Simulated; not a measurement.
# Stretching the linear Zr chain, moments started antiparallel

Wanted: energy, moment and open channels of the linear Zr chain, moments started antiparallel from 12 % compression to 30 % stretch.

Calculated with an electronic-structure code; DFT PBE, plane waves, PAW; relaxation of a chain's period, in the first sound run; inputs show where later runs differ.

Report form: the programs' logs are mostly left out.

In doubt: warnings of the run leave room for a lower electronic state (steps 2, 11), so energies may not be the lowest and differences between runs may mislead.

### Step 1. Starting point

The cell holds 2 atoms: 2 Zr. Its edges and angles: a = 7.500 Å, b = 7.500 Å, c = 6.650 Å, α = 90.0°, β = 90.0°, γ = 90.0°. Vacuum lies along a and b. The structure's axis is c.

### Step 2. The relaxed wire

Band widths follow the bond lengths, so the chain is relaxed first. The atoms and the third cell vector are free; the box across stays fixed as vacuum. Moments are seeded so that a magnetic state can form if it lies lower. A Fermi-Dirac smearing is set since the result may be a metal. The pressure printed is a third of the stress's trace over the whole box, vacuum included; only the stress along the axis is relaxed.

The input, input.yaml:

```yaml
crystal:
  lattice:
    - [7.5, 0.0, 0.0]
    - [0.0, 7.5, 0.0]
    - [0.0, 0.0, 6.65]
  atoms:
    - { symbol: Zr, position: [0.5, 0.5, 0.0], spin: 1.0 }
    - { symbol: Zr, position: [0.5, 0.5, 0.5], spin: -1.0 }
magnetization:
  spin_polarized: true
kpoints:
  mp_grid: { grid: [1, 1, 13] }
scf:
  occupations: { method: fermi_dirac, width: 0.05 }
hamiltonian:
  xc: pbe
relax:
  cell: { fix: [a, b, alpha, beta, gamma] }
  max_steps: 60
```

Started as:

```sh
$ dft run input.yaml --threads 4 --pin off --max-ram 8192MiB --backend cpu --events-out ev --progress --plain --runs-dir out
```

Wall time 24 s (4 threads of Arm Neoverse V2, shared host); peak memory 0.64 GiB; 89 s of CPU time.

The steps of the relaxation:

```tsv
step	energy less that of the first step (eV)	largest force component (eV/Å)	pressure (GPa)	volume (Å³)
1	0.0000	0.0000	-1.42	374.06
2	-0.4400	0.0000	-1.70	355.36
3	-1.0136	0.0000	-1.86	337.13
4	-1.5190	0.0000	-1.62	318.89
5	-1.8841	0.0000	-1.10	300.66
6	-2.0024	0.0000	-0.13	282.42
7	-2.0075	0.0000	-0.33	285.40
8*	-1.9734	0.0000	-0.29	285.40
9	-1.9738	0.0000	-0.34	286.24
10*	-1.9738	0.0000	-0.34	286.24
```

Relaxation steps marked * repeat the geometry before them on a plane-wave basis chosen anew for their cell, so energy and pressure can jump there.

Forces are held to the 16 operations that the run works with; a distortion that breaks them can't arise in this run.

```tsv
cell as run	before	after	change
c (Å)	6.650	5.089	-23.5 %
```

Final coordinates:

```xyz
2
Lattice="7.5000 0.0000 0.0000 0.0000 7.5000 0.0000 0.0000 0.0000 5.0887" Properties=species:S:1:pos:R:3
Zr    3.7500    3.7500    0.0000
Zr    3.7500    3.7500    2.5444
```

Numbers from this step:

```
energy at zero smearing    : -8360.3070 eV
cell length along the wire : 5.089 Å
```

The cell's length comes to 5.089 Å with no moment. The two atoms stand evenly on a line, so the true period is half of it. That is -23 % against the start, more than a small adjustment.

### Step 3. At a set period, period over the relaxed period 0.88, k-mesh 1×1×18

This step: DFT PBE, plane waves, PAW; channels and complex bands of a perfect chain.

The period is set to 0.88 times the relaxed one: shorter bonds widen the bands.

The cell differs from the one that the last finished run ended in (c 5.089 → 4.478 Å).

input.yaml, the sections that differ from step 2:

```yaml
crystal:
  lattice:
    - [7.5, 0.0, 0.0]
    - [0.0, 7.5, 0.0]
    - [0.0, 0.0, 4.4780846608]
  atoms:
    - { symbol: Zr, position: [0.5, 0.5, 0.0], spin: 1.0 }
    - { symbol: Zr, position: [0.5, 0.5, 0.5], spin: -1.0 }
kpoints:
  mp_grid: { grid: [1, 1, 18] }
output:
  transmission:
    e_range: [-2, 2]
    de: 0.035
    kmesh: [1, 1]
    reduced_basis: true
    leads: [[0, 0]]
  stress: true
# magnetization, scf, hamiltonian: as in step 2
# relax: removed
```

It took 41 s on 4 threads; peak memory 0.59 GiB; 2.5 min of CPU time.

This step gave:

```yaml
energy_at_zero_smearing: -8359.4428 eV
channels_at_the_energy_nearest_the_fermi_level_spin_up: 6
channels_at_the_energy_nearest_the_fermi_level_spin_down: 6
conductance_of_the_lead_as_this_run_defines_it: 5.990 G₀
band_gap: 0 eV
```

Open channels of the lead against energy, zero at the Fermi level:

```tsv
energy (eV)	spin up	spin down
-2.000	3	3
-1.895	3	3
-1.790	3	3
-1.685	3	3
-1.615	3	3
-1.510	4	4
-1.405	4	4
-1.300	4	4
-1.195	4	4
-1.090	4	4
-0.985	4	4
-0.915	4	4
-0.810	4	4
-0.705	4	4
-0.600	4	4
-0.495	4	4
-0.390	4	4
-0.285	4	4
-0.215	5	5
-0.110	6	6
-0.005	6	6
0.100	6	6
0.205	6	6
0.310	6	6
0.415	6	6
0.485	6	6
0.590	6	6
0.695	6	6
0.800	6	6
0.905	6	6
1.010	6	6
1.115	6	6
1.185	6	6
1.290	6	6
1.395	6	6
1.500	6	6
1.605	6	6
1.710	6	6
1.815	8	8
1.885	4	4
```

At the computed energy nearest the Fermi level there are 6 spin-up and 6 spin-down channels, and the thermal average gives 5.99 G₀.

### Step 4. The chain at a fixed length, period over the relaxed period 0.92, k-mesh 1×1×18

The period is set to 0.92 times the relaxed one: shorter bonds widen the bands.

The cell differs from the one that the last finished run ended in (c 4.478 → 4.682 Å).

input.yaml: that of step 3 with these lines changed.

```diff
@@ -4,3 +4,3 @@
     - [0.0, 7.5, 0.0]
-    - [0.0, 0.0, 4.4780846608]
+    - [0.0, 0.0, 4.6816339636]
   atoms:
```

The job ended after 33 s (4 threads; peak memory 0.59 GiB; 1.9 min of CPU time).

At the computed energy nearest the Fermi level there are 6 spin-up and 6 spin-down channels, and the thermal average gives 5.85 G₀.

For the conductance of the lead as this run defines it, step 3 gave 5.99 G₀; this run, with period over the relaxed period 0.92, gives 5.85 G₀ (-2 %).

### Step 5. The chain at a fixed length, period over the relaxed period 0.96, k-mesh 1×1×17

The period is set to 0.96 times the relaxed one: shorter bonds widen the bands.

The cell differs from the one that the last finished run ended in (c 4.682 → 4.885 Å).

input.yaml: that of step 4 with these lines changed.

```diff
@@ -4,3 +4,3 @@
     - [0.0, 7.5, 0.0]
-    - [0.0, 0.0, 4.6816339636]
+    - [0.0, 0.0, 4.8851832664]
   atoms:
@@ -11,3 +11,3 @@
 kpoints:
-  mp_grid: { grid: [1, 1, 18] }
+  mp_grid: { grid: [1, 1, 17] }
 scf:
```

The job ended after 39 s (4 threads; peak memory 0.63 GiB; 2.3 min of CPU time).

At the computed energy nearest the Fermi level there are 5 spin-up and 5 spin-down channels, and the thermal average gives 5.42 G₀.

Between step 3 and this run (period over the relaxed period 0.96 and k-mesh 1×1×17) the value for the conductance of the lead as this run defines it moves from 5.99 G₀ to 5.42 G₀ (-10 %).

### Step 6. At a set period, period over the relaxed period 1, k-mesh 1×1×16

The period is set to 1.0 times the relaxed one, as the point of reference.

input.yaml: that of step 5 with these lines changed.

```diff
@@ -4,3 +4,3 @@
     - [0.0, 7.5, 0.0]
-    - [0.0, 0.0, 4.8851832664]
+    - [0.0, 0.0, 5.0887325691]
   atoms:
@@ -11,3 +11,3 @@
 kpoints:
-  mp_grid: { grid: [1, 1, 17] }
+  mp_grid: { grid: [1, 1, 16] }
 scf:
```

It took 39 s on 4 threads; peak memory 0.62 GiB.

At the computed energy nearest the Fermi level there are 5 spin-up and 5 spin-down channels, and the thermal average gives 5.12 G₀.

For the conductance of the lead as this run defines it, step 3 gave 5.99 G₀; this run, with period over the relaxed period 1 and k-mesh 1×1×16, gives 5.12 G₀ (-14 %).

### Step 7. At a set period, period over the relaxed period 1.04, k-mesh 1×1×16

The period is set to 1.04 times the relaxed one: longer bonds narrow the bands.

The cell differs from the one that the last finished run ended in (c 5.089 → 5.292 Å).

input.yaml: that of step 6 with these lines changed.

```diff
@@ -4,3 +4,3 @@
     - [0.0, 7.5, 0.0]
-    - [0.0, 0.0, 5.0887325691]
+    - [0.0, 0.0, 5.2922818719]
   atoms:
```

Wall time 37 s (4 threads); peak memory 0.61 GiB; 2.2 min of CPU time.

At the computed energy nearest the Fermi level there are 5 spin-up and 5 spin-down channels, and the thermal average gives 4.99 G₀. The change of length costs 0.082 eV a cell and leaves no moment.

For the conductance of the lead as this run defines it, step 6 gave 5.12 G₀; this run, with period over the relaxed period 1.04, gives 4.99 G₀ (-3 %).

### Step 8. The chain at a fixed length, period over the relaxed period 1.08, k-mesh 1×1×15

The period is set to 1.08 times the relaxed one: longer bonds narrow the bands.

The cell differs from the one that the last finished run ended in (c 5.292 → 5.496 Å).

input.yaml: that of step 7 with these lines changed.

```diff
@@ -4,3 +4,3 @@
     - [0.0, 7.5, 0.0]
-    - [0.0, 0.0, 5.2922818719]
+    - [0.0, 0.0, 5.4958311747]
   atoms:
@@ -11,3 +11,3 @@
 kpoints:
-  mp_grid: { grid: [1, 1, 16] }
+  mp_grid: { grid: [1, 1, 15] }
 scf:
```

The job ended after 82 s (4 threads; peak memory 0.73 GiB; 5 min of CPU time).

At the computed energy nearest the Fermi level there are 4 spin-up and 5 spin-down channels, and the thermal average gives 4.53 G₀. The change of length costs 0.240 eV a cell and leaves an absolute moment of 1.08 μB a cell.

For the conductance of the lead as this run defines it, step 3 gave 5.99 G₀; this run, with period over the relaxed period 1.08 and k-mesh 1×1×15, gives 4.53 G₀ (-24 %).

### Step 9. The chain at a fixed length, period over the relaxed period 1.13, k-mesh 1×1×14

The period is set to 1.13 times the relaxed one: longer bonds narrow the bands.

The cell differs from the one that the last finished run ended in (c 5.496 → 5.750 Å).

input.yaml: that of step 8 with these lines changed.

```diff
@@ -4,3 +4,3 @@
     - [0.0, 7.5, 0.0]
-    - [0.0, 0.0, 5.4958311747]
+    - [0.0, 0.0, 5.7502678031]
   atoms:
@@ -11,3 +11,3 @@
 kpoints:
-  mp_grid: { grid: [1, 1, 15] }
+  mp_grid: { grid: [1, 1, 14] }
 scf:
```

Elapsed: 72 s, on 4 threads; peak memory 0.64 GiB.

At the computed energy nearest the Fermi level there are 5 spin-up and 4 spin-down channels, and the thermal average gives 4.51 G₀. The change of length costs 0.587 eV a cell and leaves an absolute moment of 1.11 μB a cell.

Between step 3 and this run (period over the relaxed period 1.13 and k-mesh 1×1×14) the value for the conductance of the lead as this run defines it moves from 5.99 G₀ to 4.51 G₀ (-25 %).

### Step 10. At a set period, period over the relaxed period 1.2, k-mesh 1×1×14

The period is set to 1.2 times the relaxed one: longer bonds narrow the bands.

The cell differs from the one that the last finished run ended in (c 5.750 → 6.106 Å).

input.yaml: that of step 9 with these lines changed.

```diff
@@ -4,3 +4,3 @@
     - [0.0, 7.5, 0.0]
-    - [0.0, 0.0, 5.7502678031]
+    - [0.0, 0.0, 6.106479083]
   atoms:
```

The job ended after 1.9 min (4 threads; peak memory 0.71 GiB).

At the computed energy nearest the Fermi level there are 1 spin-up and 4 spin-down channels, and the thermal average gives 2.52 G₀. The change of length costs 1.125 eV a cell and leaves an absolute moment of 5.82 μB a cell.

For the conductance of the lead as this run defines it, step 9 gave 4.51 G₀; this run, with period over the relaxed period 1.2, gives 2.52 G₀ (-44 %).

### Step 11. The chain at a fixed length, period over the relaxed period 1.3, k-mesh 1×1×13

The period is set to 1.3 times the relaxed one: longer bonds narrow the bands.

The cell differs from the one that the last finished run ended in (c 6.106 → 6.615 Å).

input.yaml: that of step 10 with these lines changed.

```diff
@@ -4,3 +4,3 @@
     - [0.0, 7.5, 0.0]
-    - [0.0, 0.0, 6.106479083]
+    - [0.0, 0.0, 6.6153523399]
   atoms:
@@ -11,3 +11,3 @@
 kpoints:
-  mp_grid: { grid: [1, 1, 14] }
+  mp_grid: { grid: [1, 1, 13] }
 scf:
```

Elapsed: 43 s, on 4 threads; peak memory 0.62 GiB.

At the computed energy nearest the Fermi level there are 2 spin-up and 2 spin-down channels, and the thermal average gives 2.14 G₀. The change of length costs 1.967 eV a cell and leaves an absolute moment of 3.34 μB a cell.

Between step 3 and this run (period over the relaxed period 1.3 and k-mesh 1×1×13) the value for the conductance of the lead as this run defines it moves from 5.99 G₀ to 2.14 G₀ (-64 %).

### Step 12. The series together

Times are for 4 threads of Arm Neoverse V2, shared host. Results by setting:

```tsv
no.	period over the relaxed period	conductance of the lead as this run defines it (G₀)	absolute moment (μB)	energy at zero smearing less the lowest (eV)	time	memory (GiB)
1	0.88	5.990	0	0.8858	41 s	0.59
2	0.92	5.845	0	0.3484	33 s	0.59
3	0.96	5.418	0	0.08285	39 s	0.63
4	1	5.122	0	0	39 s	0.62
5	1.04	4.991	0	0.08222	37 s	0.61
6	1.08	4.528	1.076	0.2403	82 s	0.73
7	1.13	4.508	1.109	0.5872	72 s	0.64
8	1.2	2.519	5.823	1.125	1.9 min	0.71
9	1.3	2.143	3.339	1.967	43 s	0.62
```

### Step 13. A varied input

This step: DFT LDA, plane waves, PAW; channels and complex bands of a perfect chain; changed: hamiltonian.pseudopotentials = {"kind": "paw", "source": "dft"}, hamiltonian.xc = "lda".

The atoms of the run at the relaxed period are kept and the input is varied, to see whether the result depends on it.

input.yaml, the sections that differ from step 11:

```yaml
crystal:
  lattice:
    - [7.5, 0.0, 0.0]
    - [0.0, 7.5, 0.0]
    - [0.0, 0.0, 5.0887325691]
  atoms:
    - { symbol: Zr, position: [0.5, 0.5, 0.0], spin: 1.0 }
    - { symbol: Zr, position: [0.5, 0.5, 0.5], spin: -1.0 }
kpoints:
  mp_grid: { grid: [1, 1, 16] }
hamiltonian:
  xc: lda
  pseudopotentials: { kind: paw, source: dft }
# magnetization, scf, output: as in step 11
```

Wall time 40 s (4 threads); peak memory 0.54 GiB.

Numbers from this step:

* energy at zero smearing: -8148.0612 eV
* channels at the energy nearest the Fermi level, spin up: 5
* channels at the energy nearest the Fermi level, spin down: 5
* conductance of the lead as this run defines it: 5.325 G₀

The open channels of the lead by energy, zero at the Fermi level:

```tsv
energy (eV)	spin up	spin down
-2.000	1	1
-1.895	1	1
-1.790	1	1
-1.685	1	1
-1.615	1	1
-1.510	3	3
-1.405	3	3
-1.300	3	3
-1.195	4	4
-1.090	4	4
-0.985	4	4
-0.915	4	4
-0.810	4	4
-0.705	4	4
-0.600	4	4
-0.495	4	4
-0.390	4	4
-0.285	4	4
-0.215	4	4
-0.110	4	4
-0.005	5	5
0.100	6	6
0.205	6	6
0.310	6	6
0.415	6	6
0.485	6	6
0.590	6	6
0.695	6	6
0.800	6	6
0.905	6	6
1.010	6	6
1.115	6	6
1.185	6	6
1.290	6	6
1.395	6	6
1.500	6	6
1.605	4	4
1.710	4	4
1.815	4	4
1.885	4	4
```

It took 40 s against 39 s for the run it varies, and the conductance is 5.32 G₀ against 5.12 G₀.

Side by side:

```tsv
quantity	this run	the run it varies	difference
conductance of the lead as this run defines it (G₀)	5.3250	5.1219	0.203
```

The starting moments have collapsed: the run ends non-magnetic.

### Step 14. What came out

```json
{
 "relaxed cell length": "5.089 Å",
 "conductance at period × 0.88": "5.99 G₀",
 "conductance at period × 1.0": "5.12 G₀",
 "conductance at period × 1.13": "4.51 G₀",
 "conductance at period × 1.3": "2.14 G₀",
 "absolute moment at period × 0.88": "0 μB",
 "absolute moment at period × 1.0": "0 μB",
 "absolute moment at period × 1.3": "3.34 μB"
}
```

In these runs no moment survives at the shortest period, and one is present from a factor of 1.08 on: longer bonds narrow the bands, which favours exchange splitting. The conductance goes from 5.99 G₀ at the shortest period to 2.14 G₀ at the longest, while the magnetic state changes too. At the relaxed period it is a straight line with bonds of 2.54 Å, as the straight start enforces by symmetry. Transport is coherent and elastic here: the atoms are frozen, so scattering by vibrations plays no part. No search over magnetic orders was made; another may lie lower. The program warns that another magnetic order came up in at least one run, so relaxation and transmission may not share one magnetic state, and it may not be the lowest. Conductances of a perfect chain off the multiples of half a G0 come from band edges within the thermal window; the square box also splits pairs of bands that an isolated chain keeps degenerate, which moves such edges.

[Logs are printed without paths, hosts, clocks, repeated set-up lines and the standing remarks that a program may print on its own settings, such as how far it seeks lower states.]

[Hosts, paths, dates, database ids (printed as entryN), source tags and the programs' standing remarks are cut or masked in the printed files.]
